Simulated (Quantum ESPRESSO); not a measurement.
# Au (Gold): phonons and their coupling to the electrons, part 3 of 4

How strong is the electron-phonon coupling in Au (Gold)?

Quantum ESPRESSO 7.5; DFT PBEsol, scalar-relativistic, plane waves, GBRV ultrasoft pseudopotentials.

So far. Step 7 (Phonons on a q mesh): The acoustic modes at Γ come out as far as 12.1 cm⁻¹ from zero, where they should vanish, a sizeable error of basis and grid or of the response kernel of this functional. The relaxed cell has a = 4.079 Å (conventional setting).

The database entry behind the starting cell differs from later determinations by our own check (0.1 to 0.3 % short, probably kX units), so it need not match the best structure at ambient conditions.

### Step 9. Dispersion

From the force constants any wavevector is cheap; points of the mesh come back as solved, but for the sum rule and, in polar crystals, the LO-TO term at Γ; the rest is interpolation.

Contents of matdyn.in:

```
&INPUT
  asr              = 'crystal'
  flfrc            = 'x.fc'
  flfrq            = 'x.freq'
  flvec            = 'x.modes'
  q_in_band_form   = .true.
  q_in_cryst_coord = .true.
/
8
  0.0000000   0.0000000   0.0000000  12  ! GAMMA
  0.5000000   0.0000000   0.5000000  12  ! X
  0.6250000   0.2500000   0.6250000   1  ! U
  0.3750000   0.3750000   0.7500000  12  ! K
  0.0000000   0.0000000   0.0000000  12  ! GAMMA
  0.5000000   0.5000000   0.5000000  12  ! L
  0.5000000   0.2500000   0.7500000  12  ! W
  0.5000000   0.0000000   0.5000000   1  ! X
```

Launch:

```bash
> matdyn.x -in matdyn.in > matdyn.out
```

Numbers of over 12 decimals in the logs are rounded to 6 here.

Output:

```text
[banner, memory and clock lines left out]
Program MATDYN v.7.5

 mass for atomic type   1 not given; uses mass from file x.fc
 Norm of the difference between old and new effective charges:    0.000000

 Norm of the difference between old and new force-constants:   0.000472965

     Message from routine matdyn:
     Z* not found in file x.fc, TO-LO splitting at q=0 will be absent!
     Message from routine matdyn:
     Z* not found in file x.fc, TO-LO splitting at q=0 will be absent!

Note: The following floating-point exceptions are signalling: IEEE_UNDERFLOW_FLAG
```

Elapsed: 0.46 s, on 1 thread of Arm Neoverse V1, shared host.

Numbers from this step:

| Item | Value |
| --- | --- |
| lowest frequency on the path | 0 cm⁻¹ |
| mean frequency | 89.6 cm⁻¹ |
| Debye temperature (second moment) | 178 K |
| logarithmic mean frequency | 82.3 cm⁻¹ |

Matdyn.x, sum rule crystal. Phonon branches along the path, in cm⁻¹:

```
    point  branch 1  branch 2  branch 3
        Γ         0         0         0
  halfway        55        55       110
        X        86        86       150
  halfway        83        93       145
        U        76       109       132
jump to K        76       109       132
  halfway        41        62       116
        Γ         0         0         0
  halfway        36        36       106
        L        60        60       154
  halfway        67        90       140
        W        85       119       119
  halfway        85        96       141
        X        86        86       150
```

The phonon branches as a text plot (rows in cm⁻¹):

```
    151 |           ***                         *****           *
    144 |          *   **                            *        **
    138 |         *                            *      *      *
    132 |        *       *   **               *        *    *
    125 |       *         ***  *                        ** *
    119 |                 **    *            *            *
    112 |      *            *                           ** *
    106 |                *       *          *          *    *
    100 |               *    *                               *
     93 |     *        *                   *          *       *
     87 |           ****      *   *                       *******
     80 |    *    **    **                           *  **
     74 |        *        **   *          *            *
     67 |                   *      *                ***
     61 |   *   *            *  *                ****
     55 |      *              *          *     **
     48 |     *                * *  *         *
     42 |  *                    * *          *
     35 |    *                   *      *   *
     29 |   *                     **       *
     22 | *                          **   *
     16 |  *                       **    *
     10 | *                         *** *
      3 |*                           ***
         Γ           X  U|K            Γ         L        W     X
```

Lowest modes at the softest wavevector of the mesh; phase exp(i q.(R + tau)). Modes at q = (0.250, 0.250, 0.250):

```
mode  frequency (cm⁻¹)
   1              36.4
   2              36.4
   3             105.6
```

Displacements in mode 1 (36.4 cm⁻¹), the largest set to 1, in the home cell:
```
Au1 -0.43  1.00 -0.57
```

Displacements in mode 3 (105.6 cm⁻¹), the largest set to 1, in the home cell:
```
Au1 1.00 1.00 1.00
```

Force constants by pair (phonopy on the run's constants); pairs near half the supercell's span include their periodic images. Pair force constants, by row:

```
atom  neighbour  distance (Å)  third of the trace (eV/Å²)  along the pair's line (eV/Å²)
 Au1     itself             0                       6.658                              –
 Au1         Au         2.884                     -0.5444                         -2.253
 Au1         Au         4.079                     -0.0538                        -0.2528
 Au1         Au         4.996                     -0.0103                        -0.0324
 Au1         Au         5.768                      0.0657                         0.1955
 Au1         Au         6.449                      0.0036                          0.003
 Au1         Au         7.065                     -0.0146                        -0.0146
```

Harmonic mean-square displacement, third of the trace. Mean-square displacements:

```
T (K)  Au1 U_eq (Å²)
    0        0.00116
  100        0.00325
  300        0.00923
  600        0.01835
```

Mode patterns, pair constants, displacements and means over the zone were worked out by phonopy from the force constants of q2r.x.

All branches are real along the path.

### Step 10. Density of states

Sums over the zone need many more wavevectors than were solved, so the interpolation is sampled on a dense mesh.

Contents of matdyn.in:

```
&INPUT
  asr    = 'crystal'
  flfrc  = 'x.fc'
  dos    = .true.
  fldos  = 'x.dos'
  nk1    = 19
  nk2    = 19
  nk3    = 19
  deltaE = 0.3
  la2F   = .true.
/
```

Launch:

```bash
> matdyn.x -in matdyn.in > matdyn.out
```

Output:

```text
[banner, memory and clock lines left out]
Program MATDYN v.7.5

 mass for atomic type   1 not given; uses mass from file x.fc
 Norm of the difference between old and new effective charges:    0.000000

 Norm of the difference between old and new force-constants:   0.000472965

     Message from routine matdyn:
     Z* not found in file x.fc, TO-LO splitting at q=0 will be absent!
 Norm of the difference between old and new effective charges:    0.000000

 Norm of the difference between old and new force-constants:   1.08257e-14

 Norm of the difference between old and new effective charges:    0.000000

 Norm of the difference between old and new force-constants:   1.08252e-14

 Norm of the difference between old and new effective charges:    0.000000

 Norm of the difference between old and new force-constants:   6.3e-19

 Norm of the difference between old and new effective charges:    0.000000

 Norm of the difference between old and new force-constants:   1.08242e-14

 Norm of the difference between old and new effective charges:    0.000000

 Norm of the difference between old and new force-constants:   9.4e-19

 Norm of the difference between old and new effective charges:    0.000000

 Norm of the difference between old and new force-constants:   1.08256e-14

 Norm of the difference between old and new effective charges:    0.000000

 Norm of the difference between old and new force-constants:   1.08235e-14

 Norm of the difference between old and new effective charges:    0.000000

 Norm of the difference between old and new force-constants:   8.66024e-09

 Norm of the difference between old and new effective charges:    0.000000

 Norm of the difference between old and new force-constants:   9.30977e-08

 Norm of the difference between old and new effective charges:    0.000000

 Norm of the difference between old and new force-constants:   5.1312e-07

Note: The following floating-point exceptions are signalling: IEEE_UNDERFLOW_FLAG
```

Elapsed: 22 s, on 1 thread.

Read from the output:

| Property | Result |
| --- | --- |
| share of modes beyond 3i cm⁻¹ on the dense interpolated mesh | 0 |
| electron-phonon coupling constant | 0.1849 |
| logarithmic mean frequency weighted by the coupling | 108.4 K |
| zero-point energy per atom | 16.66 meV |
| heat capacity at 300 K | 24.51 J/(mol atoms K) |
| vibrational entropy at 300 K | 48.30 J/(mol atoms K) |

Tetrahedra. Phonon density of states against wavenumber; read off at these points:

```
wavenumber (cm⁻¹)  phonon density of states (1/cm⁻¹/cell)
              0.0                                       0
              5.0                                  1.0e-4
             10.0                                  8.7e-4
             15.0                                 0.00181
             20.0                                 0.00313
             25.0                                 0.00499
             30.0                                 0.00671
             35.0                                 0.00889
             40.0                                  0.0117
             45.0                                  0.0149
             50.0                                  0.0195
             55.0                                  0.0266
             60.0                                  0.0442
             65.0                                  0.0425
             70.0                                  0.0408
             75.0                                  0.0398
             80.0                                  0.0387
             85.0                                  0.0251
             90.0                                  0.0204
             95.0                                  0.0193
            100.0                                  0.0181
            105.0                                  0.0167
            110.0                                  0.0155
            115.0                                 0.00935
            120.0                                 0.00707
            125.0                                  0.0179
            130.0                                  0.0372
            135.0                                  0.0466
            137.7                                  0.0500
            140.0                                  0.0327
            145.0                                  0.0177
            150.0                                 0.00624
```

Harmonic thermodynamic functions per atom, summed over the density of states scaled to three modes an atom; melting is ignored. Thermodynamic functions:

```
T (K)  F_vib (meV/atom)  S (J/mol-atom/K)  C_V (J/mol-atom/K)
    0             16.66                 0                   0
   50             14.94             9.643               14.89
  100              6.42             22.52               21.48
  200            -25.98             38.45               23.99
  300            -71.26              48.3               24.51
  400            -125.2             55.38                24.7
  500            -185.5              60.9               24.79
  600            -251.1             65.42               24.83
  700            -320.9             69.26               24.86
  800            -394.4             72.58               24.88
  900            -471.2             75.51               24.89
 1000            -550.9             78.13                24.9
```

λ by broadening:

```
broadening (Ry)  lambda  N(E_F) (states/spin/Ry/cell)  ω_log (K)
          0.005  0.1854                         1.299      124.7
           0.01  0.1509                         1.546      109.9
          0.015  0.1752                          1.78      108.6
           0.02  0.1849                         1.881      108.4
          0.025  0.1864                         1.913        108
           0.03  0.1855                          1.92      107.4
          0.035  0.1843                         1.922      106.9
           0.04   0.183                         1.922      106.5
          0.045  0.1817                         1.922      106.3
           0.05  0.1805                         1.924      106.1
```

Gaussian broadening 0.02 Ry. Table of alpha^2 F by phonon energy; read off at these points:

```
phonon energy (meV)  alpha^2 F
               0.50          0
               1.00     1.0e-4
               1.50     4.0e-4
               2.00     9.3e-4
               2.50    0.00167
               3.00      0.003
               3.50    0.00426
               4.00    0.00641
               4.50    0.00910
               5.00     0.0133
               5.50     0.0186
               6.00     0.0270
               6.50     0.0396
               7.00     0.0584
               7.50      0.101
               8.00      0.120
               8.50      0.129
               9.00      0.137
               9.50      0.138
              10.00      0.136
              10.50     0.0841
              11.00     0.0656
              11.50     0.0642
              12.00     0.0607
              12.50     0.0568
              13.00     0.0514
              13.50     0.0459
              14.00     0.0357
              14.50     0.0146
              15.00     0.0157
              15.50     0.0401
              16.00     0.0708
              16.27     0.0942
              16.50     0.0900
              17.00     0.0884
              17.50     0.0512
              18.00     0.0320
              18.50     0.0129
              19.00    0.00159
```

At 300 K the heat capacity has reached 98 % of the Dulong-Petit value.

(Part 3 of 4 ends here.)

[Host names and launcher messages were left out of these logs when they were recorded.]

[Logs are printed without paths, hosts, clocks, repeated set-up lines and the standing remarks that a program may print on its own settings, such as how far it seeks lower states.]

[Hosts, paths, dates, database ids (printed as entryN), source tags and the programs' standing remarks are cut or masked in the printed files.]
